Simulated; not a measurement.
# linear Cr chain under tension and compression, part 3 of 3

Wanted: energy, moment and open channels of the linear Cr chain from 12 % compression to 30 % stretch.

DFT LDA, plane waves, PAW; relaxation of a chain's period (the session's first sound run).

So far, conductance of the lead as this run defines it (G₀): step 3 (the chain at a fixed length, period over the relaxed period …) 2.01; step 7 (period over the relaxed period 1.04, k-mesh 1×1×29) 1.94; step 8 (period over the relaxed period 1.08, k-mesh 1×1×28) 1.91; step 9 (period over the relaxed period 1.13, k-mesh 1×1×27) 1.71; step 10 (period over the relaxed period 1.2, k-mesh 1×1×25) 1.45.

### Step 11. At a set period, period over the relaxed period 1.3, k-mesh 1×1×23

Level of this step: DFT LDA, plane waves, PAW; channels and complex bands of a perfect chain.

The period is set to 1.3 times the relaxed one: longer bonds narrow the bands.

The cell differs from the one that the last finished run ended in (c 3.218 → 3.486 Å).

File input.yaml:

```yaml
crystal:
  lattice:
    - [7.5, 0.0, 0.0]
    - [0.0, 7.5, 0.0]
    - [0.0, 0.0, 3.4860564314]
  atoms:
    - { symbol: Cr, position: [0.5, 0.5, 0.0], spin: 4.09 }
magnetization:
  spin_polarized: true
kpoints:
  mp_grid: { grid: [1, 1, 23] }
scf:
  occupations: { method: fermi_dirac, width: 0.05 }
hamiltonian:
  xc: lda
output:
  transmission:
    e_range: [-2, 2]
    de: 0.035
    kmesh: [1, 1]
    reduced_basis: true
    leads: [[0, 0]]
  stress: true
```

The run is started by

```console
dft run input.yaml --threads 4 --pin off --max-ram 8192MiB --backend cpu --events-out ev --progress --plain --runs-dir out
```

Numbers of over 12 decimals in the logs are rounded to 6 here.

The log of the run:

```text
[...]
Crystal: 1 atoms, lattice volume = 196.091 Å³
Basis set: ecut = 420 eV, 3843 PW (Γ)
Bands: 14, of which v1, the nominal top of the filled ones, is band 7 counted from 1 (6 counted from 0)
Symmetry: 16 space group operations
[...]
k-points: 12 of 23
[...]
Starting moments: Σ|m| = 4.09 μB on 1 of 1 site
[...]
--- Transmission ---
  basis      : 497 plane waves across, 5 finite elements along
  points     : 1, standing for a mesh of 1 x 1
[...]
crystal 0  : Cr1, at the sites [0, 0], period 3.4861 Å: whole cells are its period
[...]
filled         : 37.9 meV over the level at which it is neutral
    channels       : 1.000000e0 up, 1.000000e0 down
[...]
[key lines of the parts left out:]
SCF converged after 9 iterations
Magnetization: 5.3126 μB (9.6563 up, 4.3437 down)
Free energy (F): -3318.070186 eV
Fermi energy:    -2.736169 eV
P = ⅓ Tr σ = -0.7940 GPa (-7.940 kbar)
```

It took 17 s on 4 threads of Arm Neoverse V1, shared host; peak memory 0.42 GiB; 57 s of CPU time.

The open channels of the lead by energy, zero at the Fermi level:

| energy (eV) | spin up | spin down |
| --- | --- | --- |
| -2.00 | 1 | 0 |
| -1.90 | 1 | 0 |
| -1.79 | 1 | 0 |
| -1.69 | 1 | 0 |
| -1.58 | 1 | 0 |
| -1.48 | 1 | 0 |
| -1.37 | 1 | 0 |
| -1.23 | 1 | 0 |
| -1.12 | 1 | 0 |
| -1.02 | 1 | 0 |
| -0.92 | 1 | 0 |
| -0.81 | 1 | 0 |
| -0.70 | 1 | 0 |
| -0.60 | 3 | 0 |
| -0.49 | 4 | 0 |
| -0.39 | 4 | 1 |
| -0.28 | 6 | 1 |
| -0.18 | 3 | 1 |
| -0.07 | 3 | 1 |
| -0.01 | 1 | 1 |
| 0.07 | 1 | 1 |
| 0.17 | 1 | 1 |
| 0.28 | 1 | 1 |
| 0.38 | 1 | 1 |
| 0.48 | 1 | 1 |
| 0.59 | 1 | 1 |
| 0.69 | 1 | 1 |
| 0.80 | 1 | 1 |
| 0.91 | 1 | 1 |
| 1.01 | 1 | 1 |
| 1.11 | 1 | 1 |
| 1.22 | 1 | 1 |
| 1.36 | 1 | 1 |
| 1.47 | 0 | 1 |
| 1.57 | 0 | 1 |
| 1.68 | 0 | 1 |
| 1.78 | 1 | 1 |
| 1.89 | 1 | 1 |
| 1.99 | 1 | 1 |

At the computed energy nearest the Fermi level there are 1 spin-up and 1 spin-down channels, and the thermal average gives 1.09 G₀. The change of length costs 0.467 eV a cell and leaves an absolute moment of 5.31 μB a cell.

For the conductance of the lead as this run defines it, step 3 gave 2.01 G₀; this run, with period over the relaxed period 1.3 and k-mesh 1×1×23, gives 1.09 G₀ (-46 %).

### Step 12. Side by side

Times are for 4 threads of Arm Neoverse V1, shared host. The series side by side:

| no. | period over the relaxed period | conductance of the lead as this run defines it (G₀) | absolute moment (μB) | energy at zero smearing less the lowest (eV) | time | memory (GiB) |
| --- | --- | --- | --- | --- | --- | --- |
| 1 | 0.88 | 2.007 | 4.979 | 0.2783 | 21 s | 0.45 |
| 2 | 0.92 | 2.000 | 5.014 | 0.1068 | 28 s | 0.53 |
| 3 | 0.96 | 1.995 | 5.054 | 0.02113 | 27 s | 0.52 |
| 4 | 1 | 1.983 | 5.028 | 0 | 21 s | 0.47 |
| 5 | 1.04 | 1.945 | 5.088 | 0.01568 | 19 s | 0.46 |
| 6 | 1.08 | 1.910 | 5.097 | 0.06370 | 15 s | 0.41 |
| 7 | 1.13 | 1.708 | 5.137 | 0.1443 | 15 s | 0.42 |
| 8 | 1.2 | 1.453 | 5.224 | 0.2766 | 14 s | 0.42 |
| 9 | 1.3 | 1.088 | 5.313 | 0.4673 | 17 s | 0.42 |

### Step 13. A varied input

This step: DFT LDA, plane waves, PAW; channels and complex bands of a perfect chain; changed: hamiltonian.hubbard = {"sites": [{"species": "Cr", "l": "d", "u_eff": 40.0}]}, scf.max_iter = 50.

The input of the run at the relaxed period is made doubtful on purpose.

input.yaml, the sections that differ from step 11:

```yaml
crystal:
  lattice:
    - [7.5, 0.0, 0.0]
    - [0.0, 7.5, 0.0]
    - [0.0, 0.0, 2.6815818703]
  atoms:
    - { symbol: Cr, position: [0.5, 0.5, 0.0], spin: 4.09 }
kpoints:
  mp_grid: { grid: [1, 1, 30] }
scf:
  occupations: { method: fermi_dirac, width: 0.05 }
  max_iter: 50
hamiltonian:
  xc: lda
  hubbard: { sites: [{ species: Cr, l: d, u_eff: 40.0 }] }
# magnetization, output: as in step 11
```

The log of the run:

```text
Error: inconsistent input (output.transmission.reduced_basis, hamiltonian.hubbard): a run with a Hubbard term is solved on all plane waves alone: leave reduced_basis out
```

The job ended after 0.12 s (4 threads; peak memory 0.08 GiB).

The input was rejected at the start.

The program's message: “Error: inconsistent input (output.transmission.reduced_basis, hamiltonian.hubbard): a run with a Hubbard term is solved on all plane waves alone: leave reduced_basis out”

The change that led to it: hamiltonian.hubbard.

### Step 14. What came out

- relaxed cell length: 2.682 Å
- conductance at period × 0.88: 2.01 G₀
- conductance at period × 1.0: 1.98 G₀
- conductance at period × 1.13: 1.71 G₀
- conductance at period × 1.3: 1.09 G₀
- absolute moment at period × 0.88: 4.98 μB
- absolute moment at period × 1.0: 5.03 μB
- absolute moment at period × 1.3: 5.31 μB

In words: The moment is 4.98 μB at the shortest period and 5.31 μB at the longest, as longer bonds narrow the bands. The conductance goes from 2.01 G₀ at the shortest period to 1.09 G₀ at the longest, while the magnetic state changes too. Transport is coherent and elastic here: the atoms are frozen, so scattering by vibrations plays no part. No search over magnetic orders was made; another may lie lower. One term of the program's error estimate for a conductance, of a junction or of the perfect wire, reaches 19 % in this session. For the perfect chain only parallel moments were started; its antiparallel and spiral orders were not tested. Conductances of a perfect chain off the multiples of half a G0 come from band edges within the thermal window; the square box also splits pairs of bands that an isolated chain keeps degenerate, which moves such edges. The lead's cell of one atom keeps the chain straight and evenly spaced; a zigzag or dimerised form may lie lower.

[Logs are printed without paths, hosts, clocks, repeated set-up lines and the standing remarks that a program may print on its own settings, such as how far it seeks lower states.]

[Hosts, paths, dates, database ids (printed as entryN), source tags and the programs' standing remarks are cut or masked in the printed files.]
